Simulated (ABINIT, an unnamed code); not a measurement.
# ScH3 (Pm-3m): third-order response, part 2 of 2

Aim: Raman and infrared lines of ScH3 (Pm-3m).

ABINIT 10.8.3; DFT LDA, scalar-relativistic, plane waves, PseudoDojo norm-conserving pseudopotentials.

So far. Step 5 (Zone-centre response): The acoustic modes at Γ come out as far as 3.2 cm⁻¹ from zero, where they should vanish, a small numerical error; the Born charges miss their sum rule by 0.0095 e, which is good. The lowest optical mode is imaginary, 340i cm⁻¹, an instability at this level and on this k mesh. The relaxed cell has a = 3.821 Å (conventional setting).

The structure was built from a prototype and need not be the compound's stable phase.

## (6) Zone-centre analysis

anaddb reads the merged derivatives and imposes the acoustic sum rule.

The input, anaddb.abi:

```
ddb_filepath "gamma_DDB"
output_file "anaddb.abo"
outdata_prefix "anaddb"
asr 1
chneut 1
enunit 2
eivec 1
nph1l 1
qph1l 0.0 0.0 0.0 1.0
dieflag 1
nph2l 3
qph2l 
    1.0 0.0 0.0 0.0
    0.0 0.0 1.0 0.0
    1.0 1.0 1.0 0.0
nlflag 1
ramansr 1
alphon 1
prtmbm 1
```

The input, mrgddb.in:

```
gamma_DDB
merged
3
dfpt_gammao_DS2_DDB
dfpt_gammao_DS3_DDB
gso_DDB
```

The run is started by

```
$ mrgddb < mrgddb.in > mrgddb.log
$ OMP_NUM_THREADS=1 anaddb anaddb.abi > anaddb.log
```

anaddb.abo, the main output file:

```text
[banners, grids, parts of the stress and lines that vanish by symmetry left out]
-outvars_anaddb: echo values of input variables ----------------------

 Flags :
[...]
Dielectric Tensor and Effective Charges
[...]
Effective charge tensors after
[...]
1          1       -0.000000000       -0.000000000       -0.000000000
[...]
1          2       -0.000000000       -0.000000000       -0.000000000
[...]
1          3       -0.000000000       -0.000000000       -0.000000000
[...]
2          1       -0.000000000       -0.000000000       -0.000000000
[...]
2          2       -0.000000000       -0.000000000       -0.000000000
[...]
2          3       -0.000000000       -0.000000000       -0.000000000
[...]
3          1       -0.000000000       -0.000000000       -0.000000000
[...]
3          2       -0.000000000       -0.000000000       -0.000000000
[...]
3          3       -0.000000000       -0.000000000       -0.000000000
[...]
4          1       -0.000000000       -0.000000000       -0.000000000
[...]
4          2       -0.000000000       -0.000000000       -0.000000000
[...]
4          3       -0.000000000       -0.000000000       -0.000000000
[...]
Phonon wavevector (reduced coordinates) :  0.00000  0.00000  0.00000
 Phonon energies in Hartree :
[...]
Phonon energies in meV     :
- -4.216475E+01 -4.216475E+01 -4.216475E+01 -3.862561E+01 -3.862561E+01
- -3.862561E+01  0.000000E+00  0.000000E+00  0.000000E+00  2.008592E+02
-  2.008592E+02  2.008592E+02
 Phonon frequencies in cm-1    :
- -3.400817E+02 -3.400817E+02 -3.400817E+02 -3.115366E+02 -3.115366E+02
- -3.115366E+02  0.000000E+00  0.000000E+00  0.000000E+00  1.620039E+03
-  1.620039E+03  1.620039E+03
 Phonon frequencies in Thz     :
- -1.019539E+01 -1.019539E+01 -1.019539E+01 -9.339632E+00 -9.339632E+00
- -9.339632E+00  0.000000E+00  0.000000E+00  0.000000E+00  4.856753E+01
-  4.856753E+01  4.856753E+01
 Phonon energies in Kelvin  :
- -4.893016E+02 -4.893016E+02 -4.893016E+02 -4.482316E+02 -4.482316E+02
- -4.482316E+02  0.000000E+00  0.000000E+00  0.000000E+00  2.330874E+03
-  2.330874E+03  2.330874E+03
[...]
-  1  0.00000000E+00  0.00000000E+00  0.00000000E+00
-     0.00000000E+00  0.00000000E+00  0.00000000E+00
-  2  0.00000000E+00  2.31230439E-06 -1.64963398E-02
-     0.00000000E+00  0.00000000E+00  0.00000000E+00
-  3  4.21252021E-06  0.00000000E+00  1.64963398E-02
-     0.00000000E+00  0.00000000E+00  0.00000000E+00
-  4 -4.21252021E-06 -2.31230439E-06  0.00000000E+00
-     0.00000000E+00  0.00000000E+00  0.00000000E+00
[...]
-  1  0.00000000E+00 -5.20224897E-04  0.00000000E+00
-     0.00000000E+00  0.00000000E+00  0.00000000E+00
-  2 -1.04060087E-07  6.69717970E-05  0.00000000E+00
-     0.00000000E+00  0.00000000E+00  0.00000000E+00
-  3  0.00000000E+00  2.30690003E-02  0.00000000E+00
-     0.00000000E+00  0.00000000E+00  0.00000000E+00
-  4  0.00000000E+00  6.69717970E-05  0.00000000E+00
-     0.00000000E+00  0.00000000E+00  0.00000000E+00
[...]
-  1  5.20224897E-04  0.00000000E+00  0.00000000E+00
-     0.00000000E+00  0.00000000E+00  0.00000000E+00
-  2 -2.30690003E-02  0.00000000E+00  0.00000000E+00
-     0.00000000E+00  0.00000000E+00  0.00000000E+00
-  3 -6.69717970E-05 -1.04060087E-07  0.00000000E+00
-     0.00000000E+00  0.00000000E+00  0.00000000E+00
-  4 -6.69717970E-05  0.00000000E+00  0.00000000E+00
-     0.00000000E+00  0.00000000E+00  0.00000000E+00
[...]
-     1         -0.000000    -0.000000     0.000000     0.000000
-     2         -0.000000     0.000000     0.000000     0.000000
-     3         -0.000000     0.000000     0.000000     0.000000
-     4          0.000000     0.000000     0.900714     0.900714
-     5          0.000000    -0.900714     0.000000     0.900714
-     6          0.900714     0.000000     0.000000     0.900714
-     7          0.000000     0.000000    -0.000000     0.000000
-     8         -0.000000    -0.000000     0.000000     0.000000
-     9         -0.000000    -0.000000    -0.000000     0.000000
-    10          0.000000     0.000000     1.729539     1.729539
-    11         -0.000000    -1.729539     0.000000     1.729539
-    12          1.729539    -0.000000     0.000000     1.729539
[...]
-   1     Real    0.0000E+00  0.0000E+00  0.0000E+00  0.0000E+00  0.0000E+00  0.0000E+00  0.0000E+00
[...]
-   2     Real    0.0000E+00  0.0000E+00  0.0000E+00  0.0000E+00  0.0000E+00  0.0000E+00  0.0000E+00
[...]
-   3     Real    0.0000E+00  0.0000E+00  0.0000E+00  0.0000E+00  0.0000E+00  0.0000E+00  0.0000E+00
[...]
-   4     Real    0.0000E+00  0.0000E+00  4.2392E-04  0.0000E+00  0.0000E+00  0.0000E+00  4.2392E-04
[...]
-   5     Real    0.0000E+00  4.2392E-04  0.0000E+00  0.0000E+00  0.0000E+00  0.0000E+00  4.2392E-04
[...]
-   6     Real    4.2392E-04  0.0000E+00  0.0000E+00  0.0000E+00  0.0000E+00  0.0000E+00  4.2392E-04
[...]
-   7     Real    0.0000E+00  0.0000E+00  0.0000E+00  0.0000E+00  0.0000E+00  0.0000E+00  0.0000E+00
[...]
-   8     Real    0.0000E+00  0.0000E+00  0.0000E+00  0.0000E+00  0.0000E+00  0.0000E+00  0.0000E+00
[...]
-   9     Real    0.0000E+00  0.0000E+00  0.0000E+00  0.0000E+00  0.0000E+00  0.0000E+00  0.0000E+00
[...]
-  10     Real    0.0000E+00  0.0000E+00  1.5927E-03  0.0000E+00  0.0000E+00  0.0000E+00  1.5927E-03
[...]
-  11     Real    0.0000E+00  1.5927E-03  0.0000E+00  0.0000E+00  0.0000E+00  0.0000E+00  1.5927E-03
[...]
-  12     Real    1.5927E-03  0.0000E+00  0.0000E+00  0.0000E+00  0.0000E+00  0.0000E+00  1.5927E-03
[...]
could try to raise your convergence parameters (ecut and k-points).
[...]
could try to raise your convergence parameters (ecut and k-points).
[...]
...

 abinit_abort: decision taken to exit. Check above messages for more info
```

The program refused the input: “The lowest mode appears to be a "true" negative mode, and not an acoustic mode”.

With an imaginary mode the lattice part of the dielectric tensor has no meaning; dieflag 2 would ask for the electronic part alone. The modes stand as the response run printed them.

## (7) A second program

The same cell, potentials and cutoff go through another code, on another k mesh. Its k mesh is centred on Γ.

This step: DFT LDA, scalar-relativistic, plane waves, PseudoDojo norm-conserving pseudopotentials (unnamed code).

The input, input.yaml:

```yaml
crystal:
  lattice:
    - [3.821400121, 0.0, 0.0]
    - [0.0, 3.821400121, 0.0]
    - [0.0, 0.0, 3.821400121]
  atoms:
    - { symbol: Sc, position: [0.0, 0.0, 0.0] }
    - { symbol: H, position: [0.5, 0.0, 0.0] }
    - { symbol: H, position: [0.0, 0.5, 0.0] }
    - { symbol: H, position: [0.0, 0.0, 0.5] }
kpoints:
  mp_grid: { grid: [6, 6, 6] }
hamiltonian:
  xc: lda
  pseudopotentials: { kind: nc, accuracy: standard }
scf:
  occupations: { method: fixed }
output:
  eigenvalues: true
basis:
  ecutwfc: 952.399
phonons:
  method: dfpt
  dielectric: true
  rigid_motions: translations
  raman: true
```

The run is started by

```
$ dft run input.yaml --threads 4 --pin off --max-ram 8192MiB --backend cpu --events-out ev --progress --plain --runs-dir out
```

Log:

```text
Warning: basis.ecutwfc = 952.399 eV is below the records' recommended 1061.244064 eV, and the density's cutoff is lower with it unless basis.ecutrho_ratio is high enough to keep the records' density cutoff: compare with a run at a higher cutoff
Engine: dft, aarch64-unknown-linux-gnu
Pseudopotentials: kind: nc
Pseudopotential: Sc, nc, valence charge 11, recommended cutoff 1061.244064 eV (normal), Sc.nc.paw (PseudoDojo's, or run here from an input of PseudoDojo's; its table is named by hamiltonian.pseudopotentials.accuracy)
Pseudopotential: H, nc, valence charge 1, recommended cutoff 1006.821291 eV (normal), H.nc.paw (PseudoDojo's, or run here from an input of PseudoDojo's; its table is named by hamiltonian.pseudopotentials.accuracy)
Functional definition: SPW92
  exchange = slater_x
  correlation = pw_c
Crystal: 4 atoms, lattice volume = 55.804 Å³
Basis set: ecut = 952.399 eV, 3743 PW (Γ), exchange–correlation on 80×80×80 points (8 copies of the dense FFT grid, shifted against one another)
Bands: 11, of which v1, the nominal top of the filled ones, is band 7 counted from 1 (6 counted from 0)
Symmetry: 48 space group operations
k-points: 80 of 216 (irreducible under 2 space group operations, time reversal used)
Non-local potential: Sc, projectors of the file, l = 0: 2, l = 1: 2, l = 2: 2
Non-local potential: H, projectors of the file, l = 0: 2, l = 1: 1
Initial density: superposition of atomic densities (chi_scale 0.1, normalization cell, long waves kept (reshape's long-wave potential 0.00 eV rms))
Initial wavefunctions: pseudopotential atomic-orbital guess
Functional: x = slater, c = lda
SCF iter   1: F=—  HF=-1364.644780 eV  |F-HF|=—  |Δ(HF+E_count)|=         —  Δρ=8.67e-2  dr2=3.88e0  ethr=3.10e-3  ⟨swp⟩=3.3  Hψ=4002  notcnv=0  defer=45
preconditioner: auto → none  [insulator: Δε(μ)=3.302 eV  Ē_g=6.542 eV  n_scr=6 (ndim 8)  ℏωp=12.2 eV  f_vac=0.000  ε∞_Penn≈4.5]
SCF iter   2: F=—  HF=-1363.371140 eV  |F-HF|=—  |Δ(HF+E_count)|=    1.27e0  Δρ=2.73e-2  dr2=2.93e-1  ethr=3.10e-3  ⟨swp⟩=3.0  Hψ=2634  notcnv=0  defer=35
SCF iter   3: F=—  HF=-1363.281174 eV  |F-HF|=—  |Δ(HF+E_count)|=   9.00e-2  Δρ=6.87e-3  dr2=1.77e-2  ethr=2.09e-3  ⟨swp⟩=2.4  Hψ=1388  notcnv=0  defer=127
SCF iter   4: F=—  HF=-1363.277871 eV  |F-HF|=—  |Δ(HF+E_count)|=   3.30e-3  Δρ=1.92e-3  dr2=5.02e-4  ethr=1.26e-4  ⟨swp⟩=2.6  Hψ=1547  notcnv=0  defer=150
SCF iter   5: F=—  HF=-1363.278026 eV  |F-HF|=—  |Δ(HF+E_count)|=   1.55e-4  Δρ=1.89e-4  dr2=9.81e-6  ethr=3.58e-6  ⟨swp⟩=2.1  Hψ=1317  notcnv=0  defer=145
SCF iter   6: F=—  HF=-1363.278027 eV  |F-HF|=—  |Δ(HF+E_count)|=   1.35e-6  Δρ=5.82e-5  dr2=5.81e-7  ethr=7.01e-8  ⟨swp⟩=2.3  Hψ=1322  notcnv=0  defer=81
SCF iter   7: F=—  HF=-1363.278027 eV  |F-HF|=—  |Δ(HF+E_count)|=   2.66e-7  Δρ=5.57e-6  dr2=1.11e-8  ethr=4.15e-9  ⟨swp⟩=2.6  Hψ=1225  notcnv=0
SCF iter   8: F=-1363.278027 eV  HF=-1363.278027 eV  |F-HF|=2.52e-11  |Δ(HF+E_count)|=   2.87e-9  Δρ=7.39e-7  dr2=7.19e-11  ethr=1.00e-12  ⟨swp⟩=8.6  Hψ=6865  notcnv=0
SCF 1 converged in 8 iterations: F = -1363.278027 eV  dr2 = 7.19e-11
DFPT response loops at Γ: preconditioner auto → none (the input reference at scf.mixing.eps_inf says where Resta's filter doesn't serve); β = 0.50; Broyden in place of MSR1
── the response to a field inside a basis, on 10×10×10 k-points: an SCF that follows is theirs, and a resumed run solves both again ──
Bands: 8, of which v1, the nominal top of the filled ones, is band 7 counted from 1 (6 counted from 0)
k-points: 35 of 1000
Initial density: handed on by an earlier stage of this run
Initial wavefunctions: pseudopotential atomic-orbital guess (no wavefunctions were taken with the density)
Eigensolver: Dense (35 Hₖ)
SCF iter   1: F=—  HF=-1363.278138 eV  |F-HF|=—  |Δ(HF+E_count)|=         —  Δρ=2.83e-4  dr2=6.23e-6  ethr=1.00e-1
preconditioner: auto → none  [insulator: Δε(μ)=2.054 eV  Ē_g=4.376 eV  n_scr=6 (ndim 8)  ℏωp=12.2 eV  f_vac=0.086  ε∞_Penn≈8.7]
SCF iter   2: F=—  HF=-1363.278138 eV  |F-HF|=—  |Δ(HF+E_count)|=   1.84e-7  Δρ=1.33e-4  dr2=8.58e-7  ethr=4.45e-8
SCF iter   3: F=—  HF=-1363.278139 eV  |F-HF|=—  |Δ(HF+E_count)|=   3.58e-7  Δρ=5.96e-5  dr2=1.54e-7  ethr=6.13e-9
SCF iter   4: F=—  HF=-1363.278139 eV  |F-HF|=—  |Δ(HF+E_count)|=   1.03e-7  Δρ=2.05e-6  dr2=3.43e-10  ethr=1.10e-9
SCF iter   5: F=-1363.278139 eV  HF=-1363.278139 eV  |F-HF|=0.00e0  |Δ(HF+E_count)|=  1.66e-10  Δρ=1.22e-7  dr2=9.65e-13  ethr=2.45e-12
SCF 1 converged in 5 iterations: F = -1363.278139 eV  dr2 = 9.65e-13
DFPT response loops at Γ: mixed as the last ones told, above
DFPT response loops at Γ: mixed as the last ones told, above
WARN: field response: ε∞ stands inside a basis, on 10×10×10 points; the force constants stand on the 6×6×6 k-mesh, whose period is 13.43 times the interband length at k = (-0.5000, -0.5000, -0.5000), direct gap 2.295 eV, under 14: take them and everything formed from them as unconverged, and compare with a denser kpoints.mp_grid
SCF converged after 8 iterations
Free energy (F): -1363.278027 eV
Harris-Foulkes:  -1363.278027 eV  (|F-HF|=2.52e-11)
Internal energy: -1363.278027 eV  (E = F + TS)
E sigma→0 (E₀):  -1363.278027 eV
Fermi energy:    0.473597 eV
--- Per-component energies (eV) ---
  E_band       = -258.701924
  E_kinetic    = 519.897800
  E_local      = -1448.105690  (includes V_loc(G=0)·N_el)
  E_nonlocal   = 54.817684
  E_hartree    = 435.848730
  E_xc         = -244.356176
  E_vxc        = -257.008994  (∫ρ·V_xc dr)
  E_ewald      = -681.380374
  E_smearing   = -0.000000  (= −TS)
  E_closure    = -0.000000  (closes the sum)
  Σ components = -1363.278027   (vs F -1363.278027, Δ=0.00e0)
--- Band table (eV; the first three rows and the last of 80) ---
  k-point 0: bands = [... 3 lower, -26.2192, -3.8364, -1.2486, -1.2486, 4.4608, 4.4608, 4.4608, 9.1830]
  k-point 1: bands = [... 3 lower, -26.2184, -3.5898, -1.2112, -1.1143, 4.2837, 4.2837, 4.4718, 7.1274]
  k-point 2: bands = [... 3 lower, -26.2167, -3.0320, -1.1341, -0.8269, 3.9802, 3.9802, 4.4951, 5.3695]
  k-point 79: bands = [... 3 lower, -26.2828, 0.4736, 0.4736, 0.4736, 2.7684, 2.7684, 2.7684, 4.4057]
--- Phonons (Γ-DFPT): 3 representative perturbations + reference, on 80 of 216 k-points (Σ response iterations 10) ---
  k mesh reduced under 2 symmetry operations, with k and −k counted as one. Each operation leaves every solved perturbation unchanged. A smaller set is not considered because the run solves the response to a homogeneous field
  ASR residual: 1.227e-3 → 0.000e0 eV/Å²; symmetrization residual: 5.753e-7 eV/Å²
  ASR residual per site (eV/Å²): 1.23e-3 3.36e-5 3.36e-5 3.36e-5
  Γ frequencies (cm⁻¹): -347.38 -347.38 -347.38 -319.48 -319.48 -319.48 0.00 0.00 0.00 1619.78 1619.78 1619.78
  ε∞ (high-frequency dielectric tensor):
        4.235705    -0.000000     0.000000
       -0.000000     4.235705     0.000000
        0.000000     0.000000     4.235705
  softest optical mode at Γ: -347.38 cm⁻¹; the repairs (sum rule, projections) moved no ω² at Γ by more than (3.30 cm⁻¹)²
  Born effective charges Z* (e; rows j = field, columns β = displacement):
    site 0:
         2.89964    0.00000    0.00000
        -0.00000    2.89964    0.00000
         0.00000    0.00000    2.89964
    site 1:
        -1.67114   -0.00000   -0.00000
         0.00000   -0.61425    0.00000
         0.00000    0.00000   -0.61425
    site 2:
        -0.61425   -0.00000   -0.00000
         0.00000   -1.67114    0.00000
         0.00000    0.00000   -0.61425
    site 3:
        -0.61425   -0.00000   -0.00000
         0.00000   -0.61425    0.00000
         0.00000    0.00000   -1.67114
  Z* charge neutrality: 6.014e-4 e pre-enforcement
  solved inside a basis spanned on kpoints, on 10×10×10 k-points: ε∞ is read to err by 1.1e-2, Z* by 1.2e-2 e (field_mesh: kpoints solves on kpoints); Z* is corrected for what the basis lacks
  Raman tensors (in the event stream and the table raman_tensors.tsv): an entry may err by 5.0e-3 Å², one of the second-order susceptibility by 5.6e-19 pm/V (basis, points and sum rule); their sum over the sites missed zero by 4.698e-20 Å² ahead of its enforcement
  optical modes at Γ without the LO–TO term, one row a degenerate level:
      ω (cm⁻¹)  modes    IR ((D/Å)²/amu)  static Raman (Å⁴/amu)  depolarisation
       -347.38      3             0.0000                 0.0000               —
       -319.48      3            53.2230                 0.0000               —
       1619.78      3           203.2910                 0.0000               —
  optical modes at Γ + LO–TO along q̂ = [1.0000, 0.0000, 0.0000]:
      ω (cm⁻¹)  modes    IR ((D/Å)²/amu)  static Raman (Å⁴/amu)  depolarisation
       -347.38      3             0.0000                 0.0000               —
       -319.48      2            35.4820                 0.0000               —
        165.82      1            11.5124                 0.0000               —
       1619.78      2           135.5273                 0.0000               —
       1807.11      1            73.9922                 0.0000               —
  optical modes at Γ + LO–TO along q̂ = [0.0000, 1.0000, 0.0000]:
      ω (cm⁻¹)  modes    IR ((D/Å)²/amu)  static Raman (Å⁴/amu)  depolarisation
       -347.38      3             0.0000                 0.0000               —
       -319.48      2            35.4820                 0.0000               —
        165.82      1            11.5124                 0.0000               —
       1619.78      2           135.5273                 0.0000               —
       1807.11      1            73.9922                 0.0000               —
  optical modes at Γ + LO–TO along q̂ = [0.0000, 0.0000, 1.0000]:
      ω (cm⁻¹)  modes    IR ((D/Å)²/amu)  static Raman (Å⁴/amu)  depolarisation
       -347.38      3             0.0000                 0.0000               —
       -319.48      2            35.4820                 0.0000               —
        165.82      1            11.5124                 0.0000               —
       1619.78      2           135.5273                 0.0000               —
       1807.11      1            73.9922                 0.0000               —
```

Run time: 42 s. Hardware: 4 threads; peak memory 0.93 GiB.

Numbers from this step:

```yaml
gap_on_the_k_mesh: 1.887 eV
sum_rule_residual_before_enforcement: 0.001227 eV/Å²
miss_of_the_charge_sum_rule: 6.01e-4 e
estimated_error_of_the_dielectric_tensor: 0.01135
estimated_error_of_the_born_charges: 0.01177 e
lowest_optical_zone_centre_mode: -347.4 cm⁻¹
mean_high_frequency_dielectric_constant: 4.236
largest_born_charge_in_size_third_of_the_trace: 2.900 e
highest_mode_moved_by_the_lo_to_term: 1807 cm⁻¹
```

Transverse modes; imaginary modes left out. Lines of the infrared spectrum (strongest = 100):

```tsv
position (cm⁻¹)	label	IR intensity ((D/Å)²/amu), degenerate modes summed, relative
1620	T1u	100
```

The log warns that the force constants on this k mesh are to be taken as unconverged.

## (8) Side by side: ABINIT PseudoDojo and the unnamed code, PseudoDojo

Numbers from this step:

```yaml
root_mean_square_difference: 6.23 cm⁻¹
largest_difference: 7.94 cm⁻¹
```

Frequencies side by side, by row:

```tsv
q (reciprocal lattice)	mode	ABINIT PseudoDojo (cm⁻¹)	unnamed code, PseudoDojo (cm⁻¹)
0 0 0	1	-340.1	-347.4
0 0 0	2	-340.1	-347.4
0 0 0	3	-340.1	-347.4
0 0 0	4	-311.5	-319.5
0 0 0	5	-311.5	-319.5
0 0 0	6	-311.5	-319.5
0 0 0	7	3.2	0
0 0 0	8	3.2	0
0 0 0	9	3.2	0
0 0 0	10	1620	1620
0 0 0	11	1620	1620
0 0 0	12	1620	1620
```

The two runs side by side. Further quantities:

```tsv
quantity	ABINIT PseudoDojo	unnamed code, PseudoDojo
mean ε∞	4.217	4.236
largest Born charge in size (e; the first before, the second after the charge sum rule)	2.895	2.9
```

At the zone centre the largest difference (acoustic modes at Γ apart) is 0.5 % of the highest mode, but 3 % of the mode at 312i cm⁻¹ on which it sits.

## (9) Outcome

```yaml
space_group_after_relaxation: Pm-3m
volume_per_atom: 14.0 Å³
highest_optical_zone_centre_mode_no_lo_to_term: 1620 cm⁻¹
lowest_optical_zone_centre_mode: -340.1 cm⁻¹
mean_high_frequency_dielectric_constant: 4.22
largest_born_charge_in_size_third_of_the_trace: 2.90 e
largest_difference_from_dft_pseudodojo: 7.94 cm⁻¹
```

What this shows: No mode is Raman active in this structure. At the LDA level the optical modes of ScH3 (Pm-3m) at the zone centre (no LO-TO term) run from 340i to 1620 cm⁻¹, so the structure is a saddle point, with 6 modes beyond 10i cm⁻¹ there. ABINIT PseudoDojo and the unnamed code, PseudoDojo differ by 6.2 cm⁻¹ in the root mean square and by 7.9 cm⁻¹ at most, 0.5 % of the highest mode compared (acoustic modes at Γ left out). These are harmonic frequencies at zero temperature: anharmonic shifts and linewidths and thermal expansion are left out. The unnamed code warns that the cutoff lies 10 % under the one recommended for these files; agreement at one cutoff is not convergence. The unnamed code's log warns that force constants on this k mesh are to be taken as unconverged. The structure is a hypothetical one, built on a prototype.

[Host names and launcher messages were left out of these logs when they were recorded.]

[Logs are printed without paths, hosts, clocks, repeated set-up lines and the standing remarks that a program may print on its own settings, such as how far it seeks lower states.]

[Hosts, paths, dates, database ids (printed as entryN), source tags and the programs' standing remarks are cut or masked in the printed files.]
